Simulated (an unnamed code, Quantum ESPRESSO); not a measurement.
# Gate doping of honeycomb AlAs, 1 layer, part 2 of 7

How rigid are the bands of honeycomb AlAs, 1 layer under field-effect doping?

Quantum ESPRESSO 7.5; plane-wave DFT, PBE, GBRV ultrasoft pseudopotentials; geometry by the unnamed code with PAW datasets.

So far: The starting structure; Relaxation with the unnamed code.

## Step 3: Self-consistent run: neutral sheet, no gate

The neutral sheet is the reference for densities and bands.

Level of this step: plane-wave DFT, PBE, GBRV ultrasoft pseudopotentials (Quantum ESPRESSO 7.5).

Input file g0.in:

```
&control
  prefix = 'g0'
  outdir = './out'
  pseudo_dir = './pseudo'
  calculation = 'scf'
  tprnfor = .true.
  tefield = .true.
  dipfield = .true.
/
&system
  ibrav = 0
  nat = 2
  ntyp = 2
  ecutwfc = 40
  ecutrho = 200
  occupations = 'smearing'
  smearing = 'fd'
  degauss = 0.004
  edir = 3
  emaxpos = 0.245778
  eopreg = 0.01
  eamp = 0.0
  nbnd = 10
/
&electrons
  conv_thr = 1e-07
  mixing_beta = 0.4
  electron_maxstep = 120
  mixing_mode = 'local-TF'
/
ATOMIC_SPECIES
  As  74.9216  as_pbe_v1.uspp.F.UPF
  Al  26.9815  al_pbe_v1.uspp.F.UPF
CELL_PARAMETERS angstrom
  4.05810961579505 -0.00000000000000 0.00000000000000
  -2.02905480789752 3.51442601862042 -0.00000000000000
  0.00000000000000 -0.00000000000000 22.50000000000000
ATOMIC_POSITIONS crystal
  As  0.666666666667 0.333333333333 0.490241515510
  Al  0.333333333333 0.666666666667 0.509758484490
K_POINTS automatic
  12 12 1 0 0 0
```

Command:

```sh
$ OMP_NUM_THREADS=1 mpirun -n 4 pw.x -nk 4 -in g0.in > g0.out
```

Output:

```text
Program PWSCF v.7.5 starts
[citation notice left out]

     Parallel version (MPI & OpenMP), running on       4 processor cores
     Number of MPI processes:                 4
     Threads/MPI process:                     1

     MPI processes distributed on     1 nodes
[...]
Current dimensions of program PWSCF are:
     Max number of different atomic species (ntypx) = 10
     Max number of k-points (npk) =  40000
     Max angular momentum in pseudopotentials (lmaxx) =  4
     Presently no symmetry can be used with electric field

     K-points division:     npool     =       4
     Subspace diagonalization in iterative solution of the eigenvalue problem:
     a serial algorithm will be used

     G-vector sticks info
     --------------------
     sticks:   dense  smooth     PW     G-vecs:    dense   smooth      PW
     Sum         817     649    211               103391    74019   13315

     Using Slab Decomposition

     bravais-lattice index     =            0
     lattice parameter (alat)  =       7.6687  a.u.
     unit-cell volume          =    2165.4956 (a.u.)^3
     number of atoms/cell      =            2
     number of atomic types    =            2
     number of electrons       =         8.00
     number of Kohn-Sham states=           10
     kinetic-energy cutoff     =      40.0000  Ry
     charge density cutoff     =     200.0000  Ry
     scf convergence threshold =      1.0E-07
     mixing beta               =       0.4000
     number of iterations used =            8  local-TF  mixing
     Exchange-correlation= SLA  PW   PBE  PBE
                           (   1   4   3   4   0   0   0)

     celldm(1)=   7.668716  celldm(2)=   0.000000  celldm(3)=   0.000000
     celldm(4)=   0.000000  celldm(5)=   0.000000  celldm(6)=   0.000000

     crystal axes: (cart. coord. in units of alat)
               a(1) = (   1.000000  -0.000000   0.000000 )
               a(2) = (  -0.500000   0.866025  -0.000000 )
               a(3) = (   0.000000  -0.000000   5.544453 )

     reciprocal axes: (cart. coord. in units 2 pi/alat)
               b(1) = (  1.000000  0.577350  0.000000 )
               b(2) = (  0.000000  1.154701  0.000000 )
               b(3) = (  0.000000  0.000000  0.180360 )

     PseudoPot. # 1 for As read from file:
     ./pseudo/as_pbe_v1.uspp.F.UPF
     Pseudo is Ultrasoft + core correction, Zval =  5.0
     Generated by new atomic code, or converted to UPF format
     Using radial grid of  875 points,  6 beta functions with:
                l(1) =   0
                l(2) =   0
                l(3) =   1
                l(4) =   1
                l(5) =   2
                l(6) =   2
     Q(r) pseudized with  8 coefficients,  rinner =    1.300   1.300   1.300
                                                       1.300   1.300

     PseudoPot. # 2 for Al read from file:
     ./pseudo/al_pbe_v1.uspp.F.UPF
     Pseudo is Ultrasoft + core correction, Zval =  3.0
     Generated by new atomic code, or converted to UPF format
     Using radial grid of  893 points,  3 beta functions with:
                l(1) =   0
                l(2) =   1
                l(3) =   2
     Q(r) pseudized with  8 coefficients,  rinner =    0.900   0.900   0.900
                                                       0.900   0.900

     atomic species   valence    mass     pseudopotential
     As                5.00    74.92160     As( 1.00)
     Al                3.00    26.98150     Al( 1.00)

     No symmetry found

   Cartesian axes

     site n.     atom                  positions (alat units)
         1        As     tau(   1) = (   0.5000000   0.2886751   2.7181213  )
         2        Al     tau(   2) = (  -0.0000000   0.5773503   2.8263322  )

     number of k points=    74  Fermi-Dirac smearing, width (Ry)=  0.0040
                       cart. coord. in units 2pi/alat
        k(    1) = (   0.0000000   0.0000000   0.0000000), wk =   0.0138889
        k(    2) = (   0.0000000   0.0962250   0.0000000), wk =   0.0277778
        k(    3) = (   0.0000000   0.1924501   0.0000000), wk =   0.0277778
        k(    4) = (   0.0000000   0.2886751   0.0000000), wk =   0.0277778
        k(    5) = (   0.0000000   0.3849002   0.0000000), wk =   0.0277778
        k(    6) = (   0.0000000   0.4811252   0.0000000), wk =   0.0277778
        k(    7) = (   0.0000000  -0.5773503   0.0000000), wk =   0.0138889
        k(    8) = (   0.0833333   0.0481125   0.0000000), wk =   0.0277778
        k(    9) = (   0.0833333   0.1443376   0.0000000), wk =   0.0277778
        k(   10) = (   0.0833333   0.2405626   0.0000000), wk =   0.0277778
[...]
k(   74) = (  -0.5000000  -0.8660254   0.0000000), wk =   0.0138889

     Dense  grid:   103391 G-vectors     FFT dimensions: (  36,  36, 192)

     Smooth grid:    74019 G-vectors     FFT dimensions: (  32,  32, 180)

     Initial potential from superposition of free atoms

     starting charge       7.9973, renormalised to       8.0000

     negative rho (up, down):  2.369E-04 0.000E+00

     Adding external electric field

     Computed dipole along edir(3) :
        Dipole                0.0012 Ry au,          0.0031 Debye
        Dipole field          0.0000 Ry au,

        Potential amp.       -0.0006 Ry
        Total length         42.0936 bohr

     Starting wfcs are    8 randomized atomic wfcs +    2 random wfcs

     Self-consistent Calculation

     iteration #  1     ecut=    40.00 Ry     beta= 0.40
     Davidson diagonalization with overlap
     ethr =  1.00E-02,  avg # of iterations =  6.1

     negative rho (up, down):  9.163E-06 0.000E+00

     Adding external electric field

     Computed dipole along edir(3) :
        Dipole               -0.0273 Ry au,         -0.0695 Debye
        Dipole field         -0.0002 Ry au,

        Potential amp.        0.0134 Ry
        Total length         42.0936 bohr

     total energy              =     -46.99044809 Ry
     estimated scf accuracy    <       0.12804148 Ry

     iteration #  2     ecut=    40.00 Ry     beta= 0.40
[...]
negative rho (up, down):  1.864E-07 0.000E+00

[...]
Dipole               -0.1039 Ry au,         -0.2641 Debye
[...]
total energy              =     -46.97766377 Ry
     estimated scf accuracy    <       0.00264128 Ry

     iteration #  6     ecut=    40.00 Ry     beta= 0.40
[...]
negative rho (up, down):  2.076E-04 0.000E+00

[...]
Dipole               -0.1257 Ry au,         -0.3195 Debye
[...]
total energy              =     -46.97753789 Ry
     estimated scf accuracy    <       0.00133753 Ry

     iteration #  7     ecut=    40.00 Ry     beta= 0.40
[...]
negative rho (up, down):  3.057E-03 0.000E+00

[...]
Dipole               -0.0010 Ry au,         -0.0024 Debye
[...]
total energy              =     -46.97728189 Ry
     estimated scf accuracy    <       0.00120345 Ry

     iteration #  8     ecut=    40.00 Ry     beta= 0.40
[...]
c_bands:  1 eigenvalues not converged
[...]
negative rho (up, down):  1.871E-03 0.000E+00

[...]
Dipole                0.0263 Ry au,          0.0669 Debye
[...]
total energy              =     -46.97721873 Ry
     estimated scf accuracy    <       0.00041638 Ry

     iteration #  9     ecut=    40.00 Ry     beta= 0.40
[...]
negative rho (up, down):  2.835E-03 0.000E+00

[...]
Dipole                0.0908 Ry au,          0.2308 Debye
[...]
total energy              =     -46.97717805 Ry
     estimated scf accuracy    <       0.00025822 Ry

     iteration # 10     ecut=    40.00 Ry     beta= 0.40
[...]
c_bands:  1 eigenvalues not converged
     c_bands:  1 eigenvalues not converged
     c_bands:  1 eigenvalues not converged
     c_bands:  1 eigenvalues not converged
     c_bands:  1 eigenvalues not converged
[...]
negative rho (up, down):  2.131E-03 0.000E+00

[...]
Dipole                0.1020 Ry au,          0.2593 Debye
[...]
total energy              =     -46.97719173 Ry
     estimated scf accuracy    <       0.00005026 Ry

     iteration # 11     ecut=    40.00 Ry     beta= 0.40
[...]
c_bands:  1 eigenvalues not converged
     c_bands:  1 eigenvalues not converged
     c_bands:  1 eigenvalues not converged
[...]
negative rho (up, down):  1.489E-03 0.000E+00

[...]
Dipole                0.1065 Ry au,          0.2708 Debye
[...]
total energy              =     -46.97718296 Ry
     estimated scf accuracy    <       0.00002382 Ry

     iteration # 12     ecut=    40.00 Ry     beta= 0.40
[...]
c_bands:  1 eigenvalues not converged
[...]
negative rho (up, down):  7.375E-04 0.000E+00

[...]
Dipole                0.1131 Ry au,          0.2875 Debye
[...]
total energy              =     -46.97718508 Ry
     estimated scf accuracy    <       0.00000605 Ry

     iteration # 13     ecut=    40.00 Ry     beta= 0.40
[...]
c_bands:  1 eigenvalues not converged
[...]
negative rho (up, down):  5.176E-04 0.000E+00

[...]
Dipole                0.1154 Ry au,          0.2932 Debye
[...]
total energy              =     -46.97718574 Ry
     estimated scf accuracy    <       0.00000096 Ry

     iteration # 14     ecut=    40.00 Ry     beta= 0.40
[...]
negative rho (up, down):  3.963E-04 0.000E+00

[...]
Dipole                0.1160 Ry au,          0.2948 Debye
[...]
total energy              =     -46.97718480 Ry
     estimated scf accuracy    <       0.00000139 Ry

     iteration # 15     ecut=    40.00 Ry     beta= 0.40
[...]
negative rho (up, down):  3.694E-04 0.000E+00

[...]
Dipole                0.1158 Ry au,          0.2945 Debye
[...]
total energy              =     -46.97718545 Ry
     estimated scf accuracy    <       0.00000018 Ry

     iteration # 16     ecut=    40.00 Ry     beta= 0.40
[...]
negative rho (up, down):  3.741E-04 0.000E+00

[...]
Dipole                0.1153 Ry au,          0.2932 Debye
[...]
End of self-consistent calculation

          k = 0.0000 0.0000 0.0000 (  9331 PWs)   bands (ev):

   -14.4601  -5.6217  -4.1686  -4.1686  -1.9009   0.1349   1.1199   1.1199
     1.1565   1.3024

          k = 0.0000 0.0962 0.0000 (  9287 PWs)   bands (ev):

   -14.4049  -5.6020  -4.7027  -4.2688  -1.4355   0.2407   1.0272   1.2397
     1.3649   1.3920

          k = 0.0000 0.1925 0.0000 (  9261 PWs)   bands (ev):

   -14.2450  -6.0055  -5.1571  -4.5135  -0.9109   0.2758   1.3028   1.4898
     1.6799   2.0362

          k = 0.0000 0.2887 0.0000 (  9237 PWs)   bands (ev):

   -14.0003  -6.9817  -4.9185  -4.7977  -0.8980   0.0884   1.5583   1.9489
     2.0102   2.6106

          k = 0.0000 0.3849 0.0000 (  9244 PWs)   bands (ev):

   -13.7135  -7.8660  -5.0422  -4.5323  -1.1468  -0.3731   1.7025   2.5210
     2.5948   3.4296

          k = 0.0000 0.4811 0.0000 (  9272 PWs)   bands (ev):

   -13.4635  -8.4891  -5.2027  -4.1373  -1.4150  -0.8921   2.2267   3.2548
     3.3260   3.8001

[...]
the Fermi energy is    -2.7052 ev

!    total energy              =     -46.97718560 Ry
     estimated scf accuracy    <       0.00000002 Ry
     smearing contrib. (-TS)   =      -0.00000000 Ry
     internal energy E=F+TS    =     -46.97718560 Ry

     The total energy is F=E-TS. E is the sum of the following terms:
     one-electron contribution =     -86.28769866 Ry
     hartree contribution      =      44.29368881 Ry
     xc contribution           =     -35.76062586 Ry
     ewald contribution        =      30.77737290 Ry
     electric field correction =       0.00007721 Ry

     convergence has been achieved in  16 iterations

     negative rho (up, down):  3.741E-04 0.000E+00

     Forces acting on atoms (cartesian axes, Ry/au):

     atom    1 type  1   force =     0.00000010    0.00000017   -0.00076099
     atom    2 type  2   force =    -0.00000010   -0.00000017    0.00076099

     Total force =     0.001076     Total SCF correction =     0.000159
     SCF correction compared to forces is large: reduce conv_thr to get better values

[...]
=------------------------------------------------------------------------------=
   JOB DONE.
=------------------------------------------------------------------------------=
[key lines of the parts left out:]
Dipole field          0.0007 Ry au,
```

This step gave:

- free energy: -639.1572 eV
- Fermi energy: -2.705 eV
- dipole along the normal: 0.06104 e·Å
- valence top, on the run's zero: -3.579 eV
- conduction bottom, on the run's zero: -1.901 eV
- gap by band count: 1.679 eV

The run needed 16 iterations to bring the estimated error under 1e-07 Ry.

## Step 4: Valence density

The density shows how far the electrons spill into the vacuum.

Input file g0.rho.in:

```
&inputpp
  prefix = 'g0'
  outdir = './out'
  filplot = 'g0.rho.dat'
  plot_num = 0
/
```

Command:

```sh
$ OMP_NUM_THREADS=1 mpirun -n 4 pp.x -in g0.rho.in > g0.rho.out
```

Output:

```text
[banner, memory and clock lines left out]
Program POST-PROC v.7.5 starts

          URL

     ./out/g0.save/

     IMPORTANT: XC functional enforced from input :
     Exchange-correlation= PBE
                           (   1   4   3   4   0   0   0)
     Any further DFT definition will be discarded
     Please, verify this is what you really want

     negative rho (up, down):  3.741E-04 0.000E+00

     Adding external electric field

     Computed dipole along edir(3) :
        Dipole                0.1153 Ry au,          0.2932 Debye
        Dipole field          0.0007 Ry au,

        Potential amp.       -0.0564 Ry
        Total length         42.0936 bohr

     Calling punch_plot, plot_num =   0
     Writing data to file  g0.rho.dat
     Message from routine chdens:
     namelist plot not found or invalid, exiting
```

Numbers from this step:

* electrons by integration: 8.000 e

Mean over planes. Valence density, planar mean against z:

```csv
z (Å),"valence density, planar mean (e/Å³)"
7.0,2.6e-5
7.5,1.1e-4
8.0,4.4e-4
8.5,0.00175
9.0,0.00689
9.5,0.0266
10.0,0.0931
10.5,0.207
11.0,0.276
11.5,0.261
12.0,0.161
12.5,0.0696
13.0,0.0231
13.5,0.00685
14.0,0.00195
14.5,5.4e-4
15.0,1.5e-4
15.5,4.0e-5
16.0,1.0e-5
```

Valence density in the ca plane at fractional y = 0.333, with atoms of As within 0.2 Å of it. It is the smooth field of the valence electrons, not physical close to the nuclei.

Ten steps, logarithmic in the rise over the least value, from '0' (0.0 e/Å³) to '9' (1.1 e/Å³), each cell a mean:
```
00000000000000001245777765321000000000000000
00000000000000001357888875421000000000000000
00000000000000012357877776421000000000000000
00000000000000012468799776421100000000000000
00000000000000012357877876421000000000000000
00000000000000001356888875421000000000000000
00000000000000001235677765321000000000000000
00000000000000000124566654321000000000000000
00000000000000000123455554321000000000000000
00000000000000000123455554321000000000000000
00000000000000001134566654321000000000000000
```
Columns run along c (16.0 Å, from fractional 0.14 to 0.86 of the cell), rows up along a (4.1 Å). Atoms in or near the plane, at fractional coordinates: As at (0.49, 0.67).

## Step 5: Electrostatic potential

The neutral sheet's potential is written as the reference.

Input file g0.pot.in:

```
&inputpp
  prefix = 'g0'
  outdir = './out'
  filplot = 'g0.pot.dat'
  plot_num = 11
/
```

Command:

```sh
$ OMP_NUM_THREADS=1 mpirun -n 4 pp.x -in g0.pot.in > g0.pot.out
```

(Part 2 of 7 ends here.)

[Logs are printed without paths, hosts, clocks, repeated set-up lines and the standing remarks that a program may print on its own settings, such as how far it seeks lower states.]

[Hosts, paths, dates, database ids (printed as entryN), source tags and the programs' standing remarks are cut or masked in the printed files.]

[Maps of the electrostatic potential energy from the unnamed code leave out the sawtooth potential of an applied field or a dipole correction, so their vacuum need not be flat; planar profiles and work functions include it.]
